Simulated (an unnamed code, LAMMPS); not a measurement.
# How settings change the result for glassy 85GeO2-15Li2O (mol %) (78 atoms), part 3 of 5

Aim: see how far forces, energy, pressure and gap of glassy 85GeO2-15Li2O (mol %) (78 atoms) move when the settings change, and what each change costs. A setting counts as converged where the r.m.s. difference of forces stays under 1 % of the r.m.s. force.

unnamed code; Kohn-Sham DFT, PBE, PAW (set soft_2), plane waves.

The cell: 22 Ge, 8 Li and 48 O. The quench rate of 30 K/ps is many orders above laboratory rates. The starting topology of bonds comes from the classical model. Only the Γ point is sampled in the main run, in a cell whose shortest periodic width is 10 Å.

So far. Step 6 (K-mesh 2×2×2): Forces differ from the reference by 10 meV/Å r.m.s., 0.94 % of their size, within a tolerance of 1 %; the energy by -2.7 meV/atom and the pressure by +0.032 GPa. It took 2.8 min and 9 cycles; the reference's time can't be set against it, since the two runs asked for unlike analyses. Step 7 (Cutoff 600 eV): Forces differ from the reference by 1.7 meV/Å r.m.s., 0.16 % of their size, well within a tolerance of 1 %; the energy by -4.6 meV/atom and the pressure by -0.028 GPa.

**8. Functional BLYP**

BLYP pairs Becke exchange with LYP correlation, a common choice for molecules and liquids; it tends to underbind solids.

This step: Kohn-Sham DFT, BLYP, PAW (set soft_2), plane waves (unnamed code).

File input.yaml:

```yaml
crystal:
  lattice:
    - [10.39453, 0.0, 0.0]
    - [0.0, 10.39453, 0.0]
    - [0.0, 0.0, 10.39453]
  atoms:
    [... the 78 atom lines of step 3 ...]
kpoints:
  mp_grid: { grid: [1, 1, 1] }
hamiltonian:
  xc: blyp
scf:
  occupations: { method: fixed }
output:
  forces: true
  stress: true
  populations: intrinsic
  dos:
    method: { smearing: { sigma: 0.1 } }
    de: 0.1
    projected: { site_lists: { Ge: [Ge], Li: [Li], O: [O] } }
  eigenvalues: true
```

On the command line:

```console
$ dft run input.yaml --threads 4 --pin off --max-ram 8192MiB --backend cpu --events-out ev --progress --plain --runs-dir out
```

Numbers of over 12 decimals in the logs are rounded to 6 here.

Output:

```text
[...]
Crystal: 78 atoms, lattice volume = 1123.090 Å³
Basis set: ecut = 420 eV, 21975 PW (Γ), exchange–correlation on 144×144×144 points (8 copies of the dense FFT grid, shifted against one another)
Bands: 388, of which v1, the nominal top of the filled ones, is band 310 counted from 1 (309 counted from 0)
Symmetry: 1 space group operations
[...]
k-points: 1
[...]
SCF iter   1: F=—  HF=-123683.361190 eV  |F-HF|=—  |Δ(HF+E_count)|=         —  Δρ=1.40e-2  dr2=1.42e0  ethr=1.77e-3  ⟨swp⟩=5.0  Hψ=1382  notcnv=0  defer=76
[...]
SCF iter   9: F=—  HF=-123682.933074 eV  |F-HF|=—  |Δ(HF+E_count)|=   4.72e-7  Δρ=3.08e-6  dr2=1.52e-7  ethr=2.92e-10  ⟨swp⟩=2.0  Hψ=472  notcnv=0  defer=73
SCF iter  10: F=-123682.933074 eV  HF=-123682.933074 eV  |F-HF|=2.37e-8  |Δ(HF+E_count)|=   1.45e-7  Δρ=2.26e-6  dr2=5.37e-8  ethr=1.61e-11  ⟨swp⟩=12.0  Hψ=1853  notcnv=0
SCF 1 converged in 10 iterations: F = -123682.933074 eV  dr2 = 5.37e-8
[...]
SCF converged after 10 iterations
Free energy (F): -123682.933074 eV
[...]
Internal energy: -123682.933074 eV  (E = F + TS)
E sigma→0 (E₀):  -123682.933074 eV
Fermi energy:    4.065669 eV
[...]
Σ components = -123682.933074   (vs F -123682.933074, Δ=0.00e0)
--- Forces (eV/Å), atoms counted from 1 ---
  atom   1  Ge     0.89785871     2.08276820     0.93630655
  atom   2  Ge     0.41818245    -0.72536258    -0.72678338
  atom   3  Ge     0.31222566    -0.97349731    -0.25764493
  atom   4  Ge     0.12966152    -0.55897779     1.09625997
[...]
atom  78  O     -1.24523029     1.62571956    -0.27262776
  max |Σ_I F_I| component: 8.81e-5 eV/Å
--- Stress (GPa, compression-positive) ---
        8.849721      -0.589960       0.639835
       -0.589959       7.562296      -0.922738
        0.639835      -0.922741       6.319086
  P = ⅓ Tr σ = 7.5770 GPa (75.770 kbar)
--- Band table (eV) ---
[...]
--- intrinsic populations: 78 sites ---
  site symbol       q [e]
     0     Ge     12.3713
     1     Ge     12.3650
     2     Ge     12.3838
[...]
77      O      6.8276
  spilling = -0.000000 (of n_electrons = 620.000000)
```

Run time: 19 s. Hardware: 4 threads of Arm Neoverse V1, shared host; peak memory 1.5 GiB.

Forces differ from the reference by 57 meV/Å r.m.s., 5.2 % of their size; the pressure by +2.3 GPa and the gap by -0.018 eV.

**9. Charge +1 (smearing 0.025 eV, spin polarised)**

One electron is taken out with the atoms held, which probes the frontier levels; spin is allowed. Besides, the occupations change to fermi-dirac smearing of 0.025 eV.

This step: Kohn-Sham DFT, PBE, PAW (set soft_2), plane waves (unnamed code).

input.yaml, the sections that differ from step 8:

```yaml
total_charge: 1
hamiltonian:
  xc: pbe
scf:
  occupations: { method: fermi_dirac, width: 0.025 }
output:
  forces: true
  stress: true
  populations: true
  dos:
    method: { smearing: { sigma: 0.1 } }
    de: 0.1
    projected: { site_lists: { Ge: [Ge], Li: [Li], O: [O] } }
  eigenvalues: true
  write_density: true
  write_potential: true
  volumetric_format: npy
magnetization:
  spin_polarized: true
# crystal, kpoints: as in step 8
```

Output:

```text
[...]
Crystal: 78 atoms, lattice volume = 1123.090 Å³
Basis set: ecut = 420 eV, 21975 PW (Γ), exchange–correlation on 144×144×144 points (8 copies of the dense FFT grid, shifted against one another)
Bands: 388, of which v1, the nominal top of the filled ones, is band 310 counted from 1 (309 counted from 0)
Symmetry: 1 space group operations
[...]
k-points: 1
[...]
SCF iter   1: F=—  HF=-123395.747928 eV  |F-HF|=—  |Δ(HF+E_count)|=         —  Δρ=5.15e-2 (↑5.15e-2 ↓5.15e-2)  dr2=9.70e1  dr2_m=0.00e0  M=0.000 μB ∫|m|=0.000 μB  β_m=0.30  ethr=3.10e-3  ⟨swp⟩=6.0  Hψ=1637  notcnv=0
[...]
spin=Collinear: Resta preconditioning applied to the charge; magnetization (m = ρ↑ − ρ↓) channel mixes plain (no charge-response kernel on spin).
SCF iter   2: F=—  HF=-123374.630026 eV  |F-HF|=—  |Δ(HF+E_count)|=    2.11e1  Δρ=3.05e-2 (↑3.05e-2 ↓3.05e-2)  dr2=3.13e1  dr2_m=0.00e0  M=0.000 μB ∫|m|=0.000 μB  β_m=0.44  ethr=3.10e-3  ⟨swp⟩=2.0  Hψ=605  notcnv=0  defer=73
SCF iter   3: F=—  HF=-123367.975185 eV  |F-HF|=—  |Δ(HF+E_count)|=    6.65e0  Δρ=1.99e-2 (↑1.99e-2 ↓1.99e-2)  dr2=1.91e1  dr2_m=0.00e0  M=0.000 μB ∫|m|=0.000 μB  β_m=0.40  ethr=3.10e-3  ⟨swp⟩=4.0  Hψ=780  notcnv=0  defer=73
[...]
SCF iter  41: F=—  HF=-123365.539349 eV  |F-HF|=—  |Δ(HF+E_count)|=  1.46e-10  Δρ=6.81e-7 (↑1.73e-7 ↓6.81e-7)  dr2=1.15e-8  dr2_m=1.12e-9  M=0.982 μB ∫|m|=1.075 μB  β_m=0.26  ethr=1.18e-12  ⟨swp⟩=6.0  Hψ=2968  notcnv=0
SCF iter  42: F=-123365.539349 eV  HF=-123365.539349 eV  |F-HF|=1.08e-9  |Δ(HF+E_count)|=  2.33e-10  Δρ=2.55e-7 (↑9.47e-8 ↓2.55e-7)  dr2=1.33e-9  dr2_m=2.06e-10  M=0.982 μB ∫|m|=1.075 μB  ethr=1.18e-12  ⟨swp⟩=6.0  Hψ=2933  notcnv=0
SCF 1 converged in 42 iterations: F = -123365.539349 eV  dr2 = 1.33e-9
[...]
SCF converged after 42 iterations
Magnetization: 0.9817 μB (309.9909 up, 309.0091 down)
Absolute magnetization: 1.0757 μB (∫|ρ↑−ρ↓|, with the PAW one-centre terms)
[...]
Per-site moments (μB) at R_I (Å): [(-4.521022265215922e-6, 0.687848), (-5.785791841554797e-5, 0.708363), (-1.0497964510879645e-5, 0.704726), (-4.2782134932701844e-5, 0.697496), (-0.000773566, 0.703797), [...]
Free energy (F): -123365.539349 eV
[...]
Internal energy: -123365.495828 eV  (E = F + TS)
E sigma→0 (E₀):  -123365.517589 eV
Entropy (-TS):   -0.043522 eV (-0.558 meV/atom)
Fermi energy:    3.256480 eV
[...]
Σ components = -123365.539349   (vs F -123365.539349, Δ=0.00e0)
--- Forces (eV/Å), atoms counted from 1 ---
  atom   1  Ge     0.96146597     1.98608300     0.99573843
  atom   2  Ge     0.10315447    -0.52718911    -0.82051939
  atom   3  Ge     0.23266938    -0.88530812    -0.27248029
  atom   4  Ge     0.59213245    -0.39753654     1.12499898
[...]
atom  78  O     -1.09831360     1.46146907    -0.24934228
  max |Σ_I F_I| component: 1.59e-5 eV/Å
--- Stress (GPa, compression-positive) ---
        6.806655      -0.613816       0.694579
       -0.613816       5.671374      -0.992889
        0.694579      -0.992888       4.209343
  P = ⅓ Tr σ = 5.5625 GPa (55.625 kbar)
--- Band table (eV) ---
[...]
--- Löwdin populations: 78 sites ---
  site symbol       q [e]    m [muB]
     0     Ge     12.3563    -0.0002
     1     Ge     12.3500    -0.0016
     2     Ge     12.3709    -0.0002
[...]
77      O      6.7559     0.0047
  spilling = 0.005398 (of n_electrons = 619.000000)
```

Elapsed: 88 s, on 4 threads; peak memory 2.5 GiB.

The program notes that spin was on with no starting moments and the stability of the SCF solution was not settled.

Keys that differ from the reference: magnetization.spin_polarized = true, scf.occupations.method = "fermi_dirac", scf.occupations.width = 0.025 and total_charge = 1.

Forces differ from the reference by 199 meV/Å r.m.s., 18 % of their size. It took 88 s and 42 cycles; the reference's time can't be set against it, since the two runs asked for unlike analyses. The charged cell sits on a uniform background, and 4 levels, counted over both spins, are partly filled, with a moment of 0.98 μB; smearing, self-interaction or a start without moments can each leave the charge so.

Numbers from this run:

```
free energy                             : -123365.5393 eV
free energy per atom                    : -1581.6095 eV/atom
SCF cycles                              : 42
pressure                                : 5.562 GPa
r.m.s. force component                  : 1.107 eV/Å
longest force                           : 3.501 eV/Å
Fermi energy                            : 3.256 eV
levels partly filled by over 2 per cent : 4
total moment                            : 0.9817 μB
absolute moment                         : 1.076 μB
spilling of the projection              : 0.005398
```

Length of the force by element and coordination:

```csv
element,coordination,atoms,mean length of the force (eV/Å),spread,least,most
Ge,all,22,2.04,0.796,0.726,3.50
Ge,4,20,2.02,0.800,0.726,3.50
Ge,5,1,3.01,0,3.01,3.01
Ge,6,1,1.58,0,1.58,1.58
Li,all,8,0.590,0.320,0.154,1.06
Li,2,1,0.154,0,0.154,0.154
Li,3,2,0.730,0.300,0.430,1.03
Li,4,5,0.621,0.285,0.169,1.06
O,all,48,1.81,0.658,0.86,3.24
O,2,31,1.69,0.566,0.86,3.06
O,3,13,2.18,0.733,0.948,3.24
O,4,2,1.83,0.602,1.23,2.43
O,5,2,1.11,0.122,0.992,1.24
```

Löwdin charges by element and coordination (they lack the spilled electrons, 0.043 e an atom on average):

```
element  coordination  atoms  mean charge (e)  spread   least    most
     Ge           all     22             1.62  0.0399    1.47    1.66
     Ge             4     20             1.63  0.0237    1.58    1.66
     Ge             5      1             1.59       0    1.59    1.59
     Ge             6      1             1.47       0    1.47    1.47
     Li           all      8            0.801  0.0189   0.769   0.837
     Li             2      1            0.837       0   0.837   0.837
     Li             3      2            0.784  0.0152   0.769   0.799
     Li             4      5            0.800  0.0103   0.785   0.816
      O           all     48           -0.784  0.0667   -1.01  -0.698
      O             2     31           -0.753  0.0166  -0.793  -0.698
      O             3     13           -0.808  0.0492  -0.956  -0.744
      O             4      2           -0.910  0.0919   -1.00  -0.819
      O             5      2           -0.991  0.0221   -1.01  -0.969
```

Magnetic moments by element and coordination:

```csv
element,coordination,atoms,mean moment (μB),spread,least,most
Ge,all,22,-2.0e-4,4.0e-4,-0.0016,1.0e-4
Ge,4,20,-1.0e-4,2.0e-4,-0.001,1.0e-4
Ge,5,1,-8.0e-4,0,-8.0e-4,-8.0e-4
Ge,6,1,-0.0016,0,-0.0016,-0.0016
Li,all,8,1.0e-4,3.0e-4,-2.0e-4,8.0e-4
Li,2,1,0,0,0,0
Li,3,2,2.0e-4,2.0e-4,0,4.0e-4
Li,4,5,1.0e-4,4.0e-4,-2.0e-4,8.0e-4
O,all,48,0.0167,0.0352,0,0.173
O,2,31,0.0112,0.0276,0,0.151
O,3,13,0.0196,0.028,2.0e-4,0.107
O,4,2,0.0124,0.0054,0.0069,0.0178
O,5,2,0.0872,0.0854,0.0018,0.173
```

Density of states as counts of states in windows of 1 eV (from the Fermi level), total and the larger projections:

| from (eV) | to (eV) | total up | total down | O p | Ge p | Ge s |
| --- | --- | --- | --- | --- | --- | --- |
| -10 | -9 | 4.2 | 4.2 | 4.8 | 0.3 | 2.8 |
| -9 | -8 | 4.8 | 4.8 | 5.6 | 0.6 | 2.6 |
| -8 | -7 | 5.6 | 5.6 | 6.9 | 1.1 | 2.3 |
| -7 | -6 | 5.3 | 5.4 | 6.9 | 1.4 | 1.6 |
| -6 | -5 | 12.2 | 12.1 | 17.9 | 5.6 | 0.2 |
| -5 | -4 | 11.6 | 11.7 | 17.6 | 4.6 | 0.2 |
| -4 | -3 | 12.0 | 11.6 | 19.2 | 2.4 | 0.3 |
| -3 | -2 | 24.8 | 24.7 | 44.0 | 2.8 | 0.2 |
| -2 | -1 | 33.8 | 33.2 | 63.6 | 1.4 | 0.2 |
| -1 | 0 | 28.6 | 27.9 | 54.7 | 0.7 | 0.1 |
| 0 | 1 | 0.1 | 1.8 | 1.8 | 0.0 | 0.0 |
| 1 | 2 | 0.0 | 0.0 | 0.0 | 0.0 | 0.0 |
| 2 | 3 | 1.0 | 1.0 | 0.2 | 0.2 | 0.9 |
| 3 | 4 | 2.1 | 2.1 | 0.9 | 0.6 | 1.7 |
| 4 | 5 | 5.2 | 5.2 | 2.2 | 1.7 | 4.2 |

Between -26 and -10 eV lie 318 more states.

The levels nearest the highest filled one (over half full), pooled over k-points and spins:

| level less the highest filled one (eV) | occupation |
| --- | --- |
| -0.186 | 1 |
| -0.147 | 0.999 |
| -0.0964 | 0.991 |
| -0.0695 | 0.975 |
| -0.0396 | 0.921 |
| 0 | 0.706 |
| 0.0311 | 0.409 |
| 2.12 | 0 |
| 2.13 | 0 |
| 3.57 | 0 |
| 3.58 | 0 |
| 3.86 | 0 |

Spin density in the bc plane at fractional x = 0.613, with atoms of Ge and Li and O within 0.2 Å of it.

Ten even steps from '_' (-0.21 × 1e-2 e/Å³) to '@' (2.61 × 1e-2 e/Å³), each cell a mean:
```
____________________________________________________..::..
__________________________________________________________
__________________________________________________..______
______________________________________________....::::____
______________________________________________..::====::__
____..::--..______......______________________..::----..__
__..++@@==..______..--::________________________........__
__..::--..__________......________________________________
______________________..__________________________________
__________________________________________........________
__________________________________________::==----..______
__________________________________________::==::::..______
____________________________________________....__________
__________________________________________________________
__________________________________________________________
__________..______________________________________________
____..::::--..____________________________________________
____..--::--..____________________________________________
______..__________________________________________________
____________________________________..::..________________
__________________________________..--**::________________
____________________________________..::....________..::..
..____________________________________....________..::++--
__________________________________________________..++%%--
```
Columns run along b (10.4 Å), rows up along c (10.4 Å). Atoms in or near the plane, at fractional coordinates: Ge at (0.24, 0.61), Li at (0.73, 0.72), Li at (0.54, 0.58), O at (0.46, 0.95), O at (0.67, 0.12), O at (0.11, 0.73), O at (0.79, 0.54), O at (0.93, 0.03), O at (0.15, 0.28).

Valence density in the bc plane at fractional x = 0.613, with atoms of Ge and Li and O within 0.2 Å of it. It is the smooth field of the valence electrons, not physical close to the nuclei.

Values in e/Å³, 13 rows by 16 columns, each cell a mean:
```
 1  1  0  0  0  0  1  5  2  0  0  0  0  0  1  1
14  2  0  0  0  0  0  1  1  0  0  0  0  0  0  1
 1  1  1  0  0  0  0  0  0  0  0  0  0  0  0  0
 1  4  4  1  0  2  3  0  0  0  0  3  2  0  0  0
 0  1  1 11  8  1  2  0  1  0  0  0  0  0  1  0
 0  0  0  7  5  0  0  0  4  1  0  1  4  3  0  0
 0  0  0  0  0  0  0  0  0  0  0  0  3  2  0  0
 0  0  0  0  0  0  0  0  0  0  0  0  0  0  0  0
 0  1  2  1  0  0  0  0  0  0  0  0  0  0  0  0
 0  2  5  2  0  0  0  0  0  0  0  0  0  0  0  0
 0  0  0  0  0  0  0  0  0  0  1  1  0  0  0  0
 0  0  1  0  0  0  0  0  0  1  4  3  1  1  1  1
 1  0  0  0  0  0  0  1  1  0  1  0  0  0  4  4
```
Columns run along b (10.4 Å), rows up along c (10.4 Å). Atoms in or near the plane, at fractional coordinates: Ge at (0.24, 0.61), Li at (0.73, 0.72), Li at (0.54, 0.58), O at (0.46, 0.95), O at (0.67, 0.12), O at (0.11, 0.73), O at (0.79, 0.54), O at (0.93, 0.03), O at (0.15, 0.28).

(Continued in part 4 of 5.)

[Logs are printed without paths, hosts, clocks, repeated set-up lines and the standing remarks that a program may print on its own settings, such as how far it seeks lower states.]

[Hosts, paths, dates, database ids (printed as entryN), source tags and the programs' standing remarks are cut or masked in the printed files.]
